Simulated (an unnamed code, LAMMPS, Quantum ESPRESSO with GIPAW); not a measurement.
# Melt-quench, DFT and GIPAW on a model titanosilicate glass

Aim: build a small model, relax it by DFT, and compute the NMR parameters of every atom, sorted by its surroundings. The system is a titanosilicate glass of 46 atoms, Ti2Si10Ba5O29.

### Step 1. Making the glass

A disordered network takes many picoseconds of dynamics to form, which is cheap only with a classical potential.

10 SiO2, 2 TiO2 and 5 BaO are placed at random in a cube, melted at 3000 K and cooled at 50 K/ps under a pair potential with partial charges, then annealed from 600 K and put through a short minimisation. The parameters are a working set for making starting structures, not a validated force field for this composition.

File glass.data:

```
glass

46 atoms
4 atom types

0 9.0123 xlo xhi
0 9.0123 ylo yhi
0 9.0123 zlo zhi

Masses

1 28.085 # Si
2 47.867 # Ti
3 137.327 # Ba
4 15.999 # O

Atoms # charge

1 1 2.4000 2.3221 0.1393 2.5816
2 1 2.4000 6.4068 3.5263 3.7202
3 1 2.4000 5.5693 7.4826 3.0999
4 1 2.4000 1.2544 0.5541 6.4602
5 1 2.4000 3.1204 2.5903 4.6237
6 1 2.4000 1.2311 7.4867 0.1265
7 1 2.4000 8.9713 5.5079 6.0072
8 1 2.4000 3.4833 5.6641 4.7443
9 1 2.4000 3.6878 4.7550 6.8278
10 1 2.4000 7.4355 2.7137 7.9672
11 2 2.4000 5.4979 0.4350 0.7903
12 2 2.4000 4.2414 7.2228 6.1420
13 3 1.2000 2.1777 2.3538 0.5193
14 3 1.2000 5.4594 0.4957 4.3233
15 3 1.2000 0.0253 0.4834 8.5422
16 3 1.2000 6.5685 5.4619 5.3829
17 3 1.2000 5.5830 3.6914 7.7743
18 4 -1.2000 1.1436 4.4860 2.8677
19 4 -1.2000 7.8959 3.9527 1.0642
20 4 -1.2000 8.4356 5.1883 8.9169
21 4 -1.2000 3.1352 0.0826 0.3445
22 4 -1.2000 7.7895 8.2147 3.1352
23 4 -1.2000 4.3105 3.1103 2.7628
24 4 -1.2000 6.0047 8.7045 7.6386
[... 19 lines left out ...]
44 4 -1.2000 8.9443 2.3391 1.5784
45 4 -1.2000 2.4721 6.0892 8.7322
46 4 -1.2000 3.0390 3.8569 0.8328
```

File in.glass:

```
units metal
atom_style charge
boundary p p p
read_data glass.data
pair_style hybrid/overlay coul/dsf 0.25 8.0 pedone 5.5
pair_coeff * * coul/dsf
pair_coeff 1 1 pedone 0 1 1 20 # Si-Si
pair_coeff 1 2 pedone 0 1 1 20 # Si-Ti
pair_coeff 1 3 pedone 0 1 1 20 # Si-Ba
pair_coeff 1 4 pedone 0.340554 2.0067 2.1 1 # Si-O
pair_coeff 2 2 pedone 0 1 1 20 # Ti-Ti
pair_coeff 2 3 pedone 0 1 1 20 # Ti-Ba
pair_coeff 2 4 pedone 0.024235 2.254703 2.708943 1 # Ti-O
pair_coeff 3 3 pedone 0 1 1 20 # Ba-Ba
pair_coeff 3 4 pedone 0.065011 1.547596 3.39341 5 # Ba-O
pair_coeff 4 4 pedone 0.042395 1.379316 3.618701 22 # O-O
neigh_modify every 1 delay 0 check yes one 4000
minimize 1e-6 1e-6 300 3000
reset_timestep 0
timestep 0.001
velocity all create 3000 1020 mom yes rot yes
thermo_style custom step temp pe press vol density
thermo 5000
fix 1 all nvt temp 3000 3000 0.1
run 20000
unfix 1
timestep 0.002
thermo 2250
dump 1 all custom 5400 quench.dump id type xs ys zs
dump_modify 1 sort id
fix 2 all nvt temp 3000 300 0.1
run 27000
unfix 2
undump 1
thermo 2500
fix 3 all npt temp 600 300 0.1 iso 1.0 1.0 1.0
run 15000
unfix 3
fix 4 all box/relax iso 0.0
minimize 1e-10 1e-8 2000 20000
write_dump all custom final.dump id type xs ys zs modify sort id
```

The run is started by

```sh
$ lmp -in in.glass -log none -nocite
```

Numbers of over 12 decimals in the logs are rounded to 6 here.

The log of the run:

```text
LAMMPS
  orthogonal box = (0 0 0) to (9.0123 9.0123 9.0123)
  46 atoms
   Step          Temp          E_pair         E_mol          TotEng         Press
         0   0             -328.73344      0             -328.73344      260432.58
       120   0             -688.28661      0             -688.28661     -15027.034
120 steps with 46 atoms
Minimization stats:
  Stopping criterion = linesearch alpha is zero
  Energy initial, next-to-last, final =
     -328.733438267704   -688.28660778714   -688.28660778714
   Step          Temp          PotEng         Press          Volume        Density
         0   3000          -688.28661      10436.026      731.99299      3.4644573
      5000   2842.577      -674.96364      16662.13       731.99299      3.4644573
     10000   3313.1742     -670.23421      90748.616      731.99299      3.4644573
     15000   2959.7696     -675.49821      6798.4931      731.99299      3.4644573
     20000   2192.2221     -672.53979     -20946.557      731.99299      3.4644573
20000 steps with 46 atoms
   Step          Temp          PotEng         Press          Volume        Density
     20000   2192.2221     -672.53979     -20946.557      731.99299      3.4644573
     20250   3338.5442     -671.23813      6899.4914      731.99299      3.4644573
     22500   2280.367      -676.25637     -6448.8854      731.99299      3.4644573
     24750   2172.8887     -678.93372     -22000.266      731.99299      3.4644573
     27000   2509.6357     -679.64104      4848.7383      731.99299      3.4644573
     29250   2167.0653     -675.80175     -35227.127      731.99299      3.4644573
     31500   1648.6113     -683.23733      23376.581      731.99299      3.4644573
     33750   1578.1761     -683.60147      2228.0529      731.99299      3.4644573
     36000   1489.777      -684.16274     -14237.619      731.99299      3.4644573
     38250   945.85481     -686.51115      3879.2138      731.99299      3.4644573
     40500   914.25187     -687.33981     -40484.666      731.99299      3.4644573
     42750   669.43799     -688.50685     -5517.2293      731.99299      3.4644573
     45000   439.53663     -689.50819     -30048.829      731.99299      3.4644573
     47000   344.48337     -690.78898     -15770.516      731.99299      3.4644573
27000 steps with 46 atoms
   Step          Temp          PotEng         Press          Volume        Density
     47000   344.48337     -690.78898     -15770.516      731.99299      3.4644573
     47500   568.49665     -689.43532     -16974.557      706.52454      3.5893423
     50000   583.26762     -689.92092      7487.8591      684.77392      3.7033513
     52500   471.30389     -690.85002     -4523.5766      696.32469      3.6419194
     55000   460.99264     -690.52438      21769.498      697.13996      3.6376604
     57500   420.09075     -691.15089     -8544.2306      693.32883      3.6576561
     60000   349.71762     -691.34063      8657.5191      706.78175      3.5880361
     62000   377.70658     -691.69023      178.41025      687.4742       3.6888053
15000 steps with 46 atoms
WARNING: Energy due to 1 extra global DOFs will be included in minimizer energies
   Step          Temp          PotEng         Press          Volume        Density
     62000   377.70658     -691.69023      178.41025      687.4742       3.6888053
     62044   377.70658     -692.54469      3545.9407      685.10988      3.7015353
44 steps with 46 atoms
Minimization stats:
  Stopping criterion = energy tolerance
  Energy initial, next-to-last, final =
     -691.690227428434  -692.544694884455  -692.544694915929
```

### Step 2. DFT relaxation

Shieldings move by ppm for hundredths of an ångström, so the atoms must first be relaxed by DFT. Cell and atoms are free.

This step: DFT, PBE, plane waves, PAW, scalar-relativistic, relaxation; PAW set soft_1 (unnamed code).

File input.yaml:

```yaml
crystal:
  lattice:
    - [8.815631144, 0.0, 0.0]
    - [0.0, 8.815631144, 0.0]
    - [0.0, 0.0, 8.815631144]
  atoms:
    - { symbol: Ti, position: [0.916619, 0.11931, 0.681154] }
    - { symbol: Ti, position: [0.363394, 0.592845, 0.568176] }
    - { symbol: Si, position: [0.725295, 0.925502, 0.918048] }
    - { symbol: Si, position: [0.413894, 0.79088, 0.896971] }
    - { symbol: Si, position: [0.307451, 0.254376, 0.19193] }
    - { symbol: Si, position: [0.055516, 0.796715, 0.52691] }
    - { symbol: Si, position: [0.144345, 0.025685, 0.970071] }
    - { symbol: Si, position: [0.032098, 0.76792, 0.17857] }
    - { symbol: Si, position: [0.793318, 0.650418, 0.701193] }
    - { symbol: Si, position: [0.365678, 0.602204, 0.18502] }
    - { symbol: Si, position: [0.073345, 0.36399, 0.430174] }
    - { symbol: Si, position: [0.882242, 0.454835, 0.148108] }
    - { symbol: Ba, position: [0.585801, 0.296974, 0.908842] }
    - { symbol: Ba, position: [0.655225, 0.385255, 0.444285] }
    - { symbol: Ba, position: [0.118739, 0.451565, 0.826193] }
    - { symbol: Ba, position: [0.352967, 0.087061, 0.573836] }
    - { symbol: Ba, position: [0.646375, 0.897463, 0.356001] }
    - { symbol: O, position: [0.451702, 0.192952, 0.272094] }
    - { symbol: O, position: [0.254945, 0.143685, 0.057962] }
    - { symbol: O, position: [0.007016, 0.274232, 0.571331] }
    - { symbol: O, position: [0.992463, 0.79148, 0.353524] }
    - { symbol: O, position: [0.715686, 0.919789, 0.088492] }
    - { symbol: O, position: [0.433529, 0.596638, 0.354839] }
    - { symbol: O, position: [0.940246, 0.627821, 0.106597] }
    - { symbol: O, position: [0.427506, 0.390512, 0.634439] }
    - { symbol: O, position: [0.804198, 0.072803, 0.852654] }
    - { symbol: O, position: [0.968193, 0.671717, 0.62649] }
    - { symbol: O, position: [0.23757, 0.786671, 0.533934] }
    - { symbol: O, position: [0.943824, 0.433335, 0.325342] }
    - { symbol: O, position: [0.384486, 0.666016, 0.765183] }
    - { symbol: O, position: [0.789642, 0.776261, 0.83459] }
    - { symbol: O, position: [0.176932, 0.259677, 0.321447] }
    - { symbol: O, position: [0.970507, 0.337642, 0.053616] }
    - { symbol: O, position: [0.539412, 0.918358, 0.8546] }
    - { symbol: O, position: [0.262956, 0.888906, 0.918494] }
    - { symbol: O, position: [0.204829, 0.692885, 0.184801] }
    - { symbol: O, position: [0.997782, 0.954592, 0.586382] }
    - { symbol: O, position: [0.185272, 0.492775, 0.498337] }
    - { symbol: O, position: [0.451844, 0.693441, 0.048782] }
    - { symbol: O, position: [0.09343, 0.102071, 0.817322] }
    - { symbol: O, position: [0.734949, 0.11517, 0.568874] }
    - { symbol: O, position: [0.708094, 0.436599, 0.145343] }
    - { symbol: O, position: [0.666162, 0.684891, 0.576958] }
    - { symbol: O, position: [0.786896, 0.483128, 0.756138] }
    - { symbol: O, position: [0.038702, 0.925712, 0.083542] }
    - { symbol: O, position: [0.32956, 0.429151, 0.128192] }
  symmetry: { detect: false }
kpoints:
  mp_grid: { grid: [2, 2, 2] }
scf:
  occupations: { method: fermi_dirac, width: 0.05 }
hamiltonian:
  xc: pbe
  pseudopotentials: { kind: paw, paw: { folder: soft_1 } }
output:
  forces: true
  stress: true
relax:
  f_tol: 0.04
  max_steps: 160
  escape_saddle: false
  cell: { stress_tol: 0.4, fix: [] }
```

The run is started by

```sh
$ dft run input.yaml --threads 4 --pin off --max-ram 14336MiB --backend cpu --events-out ev --progress --plain --runs-dir out
```

The log of the run:

```text
Engine: dft, aarch64-unknown-linux-gnu
Pseudopotentials: kind: paw
Pseudopotential: Ti, paw, valence charge 12, recommended cutoff 420 eV (normal), soft_1/Ti.paw
Pseudopotential: Si, paw, valence charge 4, recommended cutoff 420 eV (normal), soft_1/Si.paw
Pseudopotential: Ba, paw, valence charge 10, recommended cutoff 420 eV (normal), soft_1/Ba.paw
Pseudopotential: O, paw, valence charge 6, recommended cutoff 420 eV (normal), soft_1/O.paw
Functional definition: PBE
  parameter kappa = 0.804
  parameter beta = 0.066725
  exchange = pbe_x(kappa = kappa, mu = beta*pi^2/3)
  correlation = pbe_c(beta = beta)
Crystal: 46 atoms, lattice volume = 685.110 Å³
Basis set: ecut = 420 eV, 13397 PW (Γ), exchange–correlation on 120×120×120 points (8 copies of the dense FFT grid, shifted against one another)
Bands: 190, of which v1, the nominal top of the filled ones, is band 144 counted from 1 (143 counted from 0)
Symmetry: 1 space group operations
k-points: 8
Non-local potential: Ti, projectors of the file, l = 0: 3, l = 1: 2, l = 2: 3, l = 3: 1
Non-local potential: Si, projectors of the file, l = 0: 2, l = 1: 2, l = 2: 1
Non-local potential: Ba, projectors of the file, l = 0: 3, l = 1: 2, l = 2: 2, l = 3: 2
Non-local potential: O, projectors of the file, l = 0: 2, l = 1: 2, l = 2: 1
PAW form: soft (Blöchl's): semilocal exchange-correlation on the pseudo side does not see the compensation charge
PAW one-centre angular grid: Ti, 590 points (default); XC on 64 Gauss nodes
PAW one-centre angular grid: Si, 110 points (default); XC on 64 Gauss nodes
PAW one-centre angular grid: Ba, 194 points (default); XC on 64 Gauss nodes
PAW one-centre angular grid: O, 110 points (default); XC on 64 Gauss nodes
Initial density: superposition of atomic densities (chi_scale 0.1, normalization cell, long waves kept (reshape's long-wave potential 0.85 eV rms))
Initial wavefunctions: pseudopotential atomic-orbital guess
Functional: x = pbe(κ = 0.804, μ = 0.219515), c = pbe(β = 0.066725)
SCF iter   1: F=—  HF=-57644.470323 eV  |F-HF|=—  |Δ(HF+E_count)|=         —  Δρ=1.16e-1  dr2=2.69e2  ethr=3.10e-3  ⟨swp⟩=11.0  Hψ=8457  notcnv=0  defer=196
preconditioner: auto → LDOS  [metal: Δε(μ)=0.051 eV  Ē_g=11.581 eV  σ=0.050 eV  W_gap=0.25  n_scr=146 (ndim 8)  ℏωp=23.0 eV  f_vac=0.017  D(μ)=22.08/eV (n_scr^D=170)  β→1.0]
SCF iter   2: F=—  HF=-57629.178356 eV  |F-HF|=—  |Δ(HF+E_count)|=    1.53e1  Δρ=1.03e-1  dr2=5.80e1  ethr=3.10e-3  ⟨swp⟩=5.6  Hψ=4230  notcnv=0  defer=243
preconditioner: auto → Resta (q_TF=auto, 2.361 Å⁻¹)  ε∞=4.1  [insulator: Δε(μ)=0.467 eV  Ē_g=12.959 eV  σ=0.050 eV  W_gap=0.98  n_scr=146 (ndim 8)  ℏωp=23.0 eV  f_vac=0.089  D(μ)=0.49/eV (n_scr^D=0)  ε∞_Penn≈4.1  β→0.5]
SCF iter   3: F=—  HF=-57621.278961 eV  |F-HF|=—  |Δ(HF+E_count)|=    7.90e0  Δρ=5.14e-2  dr2=2.12e1  ethr=3.10e-3  ⟨swp⟩=5.2  Hψ=3966  notcnv=0  defer=275
SCF iter   4: F=—  HF=-57616.804850 eV  |F-HF|=—  |Δ(HF+E_count)|=    4.47e0  Δρ=2.00e-2  dr2=3.06e0  ethr=3.10e-3  ⟨swp⟩=3.4  Hψ=3028  notcnv=0  defer=304
SCF iter   5: F=—  HF=-57616.590126 eV  |F-HF|=—  |Δ(HF+E_count)|=   2.15e-1  Δρ=1.55e-2  dr2=2.07e0  ethr=1.06e-3  ⟨swp⟩=4.6  Hψ=4294  notcnv=0  defer=316
SCF iter   6: F=—  HF=-57616.320722 eV  |F-HF|=—  |Δ(HF+E_count)|=   2.69e-1  Δρ=8.70e-3  dr2=6.70e-1  ethr=7.18e-4  ⟨swp⟩=5.0  Hψ=3098  notcnv=0  defer=292
SCF iter   7: F=—  HF=-57616.221383 eV  |F-HF|=—  |Δ(HF+E_count)|=   9.93e-2  Δρ=3.11e-3  dr2=1.16e-1  ethr=2.33e-4  ⟨swp⟩=4.0  Hψ=2390  notcnv=0  defer=290
SCF iter   8: F=—  HF=-57616.207716 eV  |F-HF|=—  |Δ(HF+E_count)|=   1.37e-2  Δρ=1.38e-3  dr2=1.73e-2  ethr=4.03e-5  ⟨swp⟩=2.6  Hψ=2516  notcnv=0  defer=289
SCF iter   9: F=—  HF=-57616.209945 eV  |F-HF|=—  |Δ(HF+E_count)|=   2.23e-3  Δρ=1.47e-3  dr2=2.04e-2  ethr=6.01e-6  ⟨swp⟩=2.0  Hψ=2649  notcnv=0  defer=290
[...]
E_band       = -1476.857344
  E_kinetic    = 6749.561517
  E_local      = -20064.780641  (includes V_loc(G=0)·N_el)
  E_nonlocal   = 2316.287511
  E_hartree    = 7726.459897
  E_xc         = -3886.300828
  E_vxc        = -4087.060398  (∫ρ·V_xc dr)
  E_paw        = -37907.268228  (= ΣΔE_a)
  E_vpaw       = -1843.803628  (= ΣTr[D̂ρ^β])
  E_aug_tail   = 0.023101  (compensation charges beyond the density's cutoff)
  E_ewald      = -12555.865681
  E_smearing   = -0.000000  (= −TS)
  E_closure    = 0.000000  (closes the sum)
  Σ components = -57621.883352   (vs F -57621.883352, Δ=0.00e0)
--- Forces (eV/Å), atoms counted from 1 ---
  atom   1  Ti     0.02462757    -0.00674189    -0.00489079
  atom   2  Ti     0.01160002    -0.00960682     0.00784289
  atom   3  Si     0.00249267    -0.00096586    -0.00355551
  atom   4  Si     0.00142513    -0.01996357     0.00130024
  atom   5  Si    -0.00465185     0.00481859    -0.00675067
  atom   6  Si     0.01145925     0.02050829     0.00393742
  atom   7  Si    -0.02192366     0.00235134     0.01070589
  atom   8  Si     0.01197355    -0.00537160    -0.01277118
  atom   9  Si     0.00060776    -0.00148525    -0.00337144
  atom  10  Si     0.01782902     0.00572940    -0.01138710
  atom  11  Si    -0.01707082    -0.02278408     0.01318262
  atom  12  Si     0.00704336     0.01993196     0.02826282
  atom  13  Ba     0.00228551    -0.00395612     0.00162408
  atom  14  Ba     0.00078829     0.01643147    -0.00402153
[...]
atom  42  O      0.00379239    -0.00588937    -0.00291955
  atom  43  O     -0.00444864    -0.00451363     0.00600950
  atom  44  O     -0.00513096    -0.00790285     0.00076105
  atom  45  O      0.00286142    -0.00254553    -0.00140926
  atom  46  O      0.00456712    -0.01277392     0.01364415
  max |Σ_I F_I| component: 2.19e-5 eV/Å
--- Stress (GPa, compression-positive) ---
        0.075695      -0.022352       0.009321
       -0.022348      -0.004495       0.007226
        0.009318       0.007232      -0.027989
  P = ⅓ Tr σ = 0.0144 GPa (0.144 kbar)
--- Relaxed structure (32 steps of the walk, 28 accepted, 2 SCFs on fresh bases) ---
  F+E_penalty+E_count = -57621.88335225 eV   max|allowed force component| = 2.826e-2 eV/Å   (the final SCF, on the basis selected at the relaxed cell)
  cell:  # Å, volume = 725.1977 Å³
    - [9.598296, -0.261931, -0.059033]
    - [-0.261931, 8.546012, 0.313911]
    - [-0.059033, 0.313911, 8.860132]
  atoms:
    - { symbol: Ti, position: [0.864690, 0.063003, 0.594794] }
    - { symbol: Ti, position: [0.342976, 0.572356, 0.580061] }
    - { symbol: Si, position: [0.677493, 0.947541, 0.830395] }
    - { symbol: Si, position: [0.399422, 0.761228, 0.895048] }
    - { symbol: Si, position: [0.309814, 0.237581, 0.263883] }
    - { symbol: Si, position: [0.075444, 0.801072, 0.525464] }
    - { symbol: Si, position: [0.208128, 0.036435, 0.998655] }
    - { symbol: Si, position: [0.062348, 0.765505, 0.179581] }
    - { symbol: Si, position: [0.807599, 0.671654, 0.672281] }
    - { symbol: Si, position: [0.354871, 0.594277, 0.203213] }
    - { symbol: Si, position: [0.062812, 0.350433, 0.446912] }
    - { symbol: Si, position: [0.873666, 0.477857, 0.173282] }
    - { symbol: Ba, position: [0.643172, 0.317805, 0.960344] }
    - { symbol: Ba, position: [0.653994, 0.371334, 0.478507] }
    - { symbol: Ba, position: [0.059959, 0.437314, 0.844567] }
    - { symbol: Ba, position: [0.307063, 0.087766, 0.629869] }
    - { symbol: Ba, position: [0.689787, 0.815133, 0.259129] }
    - { symbol: O, position: [0.431959, 0.202104, 0.382510] }
    - { symbol: O, position: [0.301059, 0.105677, 0.138762] }
    - { symbol: O, position: [-0.039166, 0.266326, 0.580128] }
    - { symbol: O, position: [1.015797, 0.799114, 0.349070] }
    - { symbol: O, position: [0.682566, 0.987972, 0.00254847] }
    - { symbol: O, position: [0.423497, 0.612258, 0.369805] }
    - { symbol: O, position: [0.936595, 0.657399, 0.105681] }
    - { symbol: O, position: [0.443984, 0.420138, 0.647114] }
    - { symbol: O, position: [0.700313, 0.112517, 0.719994] }
    - { symbol: O, position: [0.979437, 0.670521, 0.631502] }
    - { symbol: O, position: [0.241772, 0.785805, 0.538408] }
    - { symbol: O, position: [0.960948, 0.450420, 0.335488] }
    - { symbol: O, position: [0.320194, 0.629317, 0.798707] }
    - { symbol: O, position: [0.802448, 0.850283, 0.750512] }
[...]
- { symbol: O, position: [0.709542, 0.492221, 0.204800] }
    - { symbol: O, position: [0.715105, 0.674678, 0.520859] }
    - { symbol: O, position: [0.778932, 0.520056, 0.787338] }
    - { symbol: O, position: [0.076000, 0.928689, 0.073860] }
    - { symbol: O, position: [0.333765, 0.409299, 0.163430] }
[key lines of the parts left out:]
SCF converged after 5 iterations
Free energy (F): -57621.883352 eV
Fermi energy:    5.939050 eV
```

Wall time 11 min (4 threads of Arm Neoverse V2, shared host); peak memory 3.2 GiB.

The steps of the relaxation (22 of 34):

| step | energy less that of the first step (eV) | largest force component (eV/Å) | pressure (GPa) | volume (Å³) |
| --- | --- | --- | --- | --- |
| 1 | 0.0000 | 4.4124 | 4.60 | 685.11 |
| 3 | -3.6705 | 0.9567 | 0.93 | 689.31 |
| 4 | -4.1388 | 0.6447 | 0.34 | 694.10 |
| 6 | -4.5912 | 0.5410 | -0.28 | 707.21 |
| 7 | -4.6916 | 0.7126 | -0.21 | 708.14 |
| 9 | -4.9558 | 0.4059 | 0.02 | 714.06 |
| 10 | -5.0511 | 0.2840 | 0.01 | 718.65 |
| 12 | -5.1502 | 0.2558 | 0.01 | 722.99 |
| 14 | -5.2024 | 0.3197 | -0.19 | 723.68 |
| 15 | -5.2395 | 0.1735 | 0.21 | 720.76 |
| 17 | -5.2741 | 0.1238 | -0.08 | 719.73 |
| 18 | -5.3097 | 0.1538 | -0.09 | 717.15 |
| 20 | -5.4030 | 0.5002 | -0.17 | 712.01 |
| 21 | -5.3755 | 0.5360 | 0.09 | 714.42 |
| 23 | -5.3546 | 0.3060 | -0.01 | 714.03 |
| 25 | -5.4428 | 0.0756 | 0.08 | 714.23 |
| 26 | -5.4374 | 0.0946 | 0.00 | 712.92 |
| 28* | -5.6353 | 0.0353 | 0.38 | 714.43 |
| 29 | -5.6491 | 0.1336 | 0.18 | 719.20 |
| 31 | -5.6491 | 0.0825 | -0.04 | 725.40 |
| 32 | -5.6451 | 0.1794 | 0.06 | 724.95 |
| 34* | -5.6760 | 0.0283 | 0.01 | 725.20 |

Relaxation steps marked * repeat the geometry before them on a plane-wave basis chosen anew for their cell, so energy and pressure can jump there. Other such steps can lie between the rows shown. Relaxation steps 21, 23, 26, 32 were tried and not accepted.

| cell as run | before | after | change |
| --- | --- | --- | --- |
| a (Å) | 8.816 | 9.602 | +8.9 % |
| b (Å) | 8.816 | 8.556 | -2.9 % |
| c (Å) | 8.816 | 8.866 | +0.6 % |
| α (°) | 90.00 | 85.86 | -4.6 % |
| β (°) | 90.00 | 90.79 | +0.9 % |
| γ (°) | 90.00 | 93.33 | +3.7 % |
| volume (Å³/atom) | 14.89 | 15.77 | +5.9 % |

The atoms that moved most (Å, as changes of fractional coordinates times the final cell):

| atom | dx | dy | dz | length |
| --- | --- | --- | --- | --- |
| O26 | -1.000 | 0.325 | -1.157 | 1.563 |
| O41 | 0.491 | -0.592 | -1.290 | 1.501 |
| Ba17 | 0.444 | -0.745 | -0.887 | 1.241 |
| O40 | 0.749 | 0.559 | 0.479 | 1.050 |
| Ti1 | -0.479 | -0.495 | -0.780 | 1.040 |
| O18 | -0.198 | 0.118 | 0.982 | 1.009 |
| O22 | -0.331 | 0.564 | -0.738 | 0.986 |
| O31 | 0.108 | 0.603 | -0.722 | 0.947 |

(Continued in part 2 of 3.)

[Banner, clock, file and message-heading lines were taken out of the pw.x and gipaw.x logs.]

[Logs are printed without paths, hosts, clocks, repeated set-up lines and the standing remarks that a program may print on its own settings, such as how far it seeks lower states.]

[Hosts, paths, dates, database ids (printed as entryN), source tags and the programs' standing remarks are cut or masked in the printed files.]

[Where a shifted k mesh is named, it is that of the shielding runs; field gradients and relaxations by the unnamed code can have run on the unshifted mesh.]

[This study's Quantum ESPRESSO runs used a patched development version (8.0dev).]
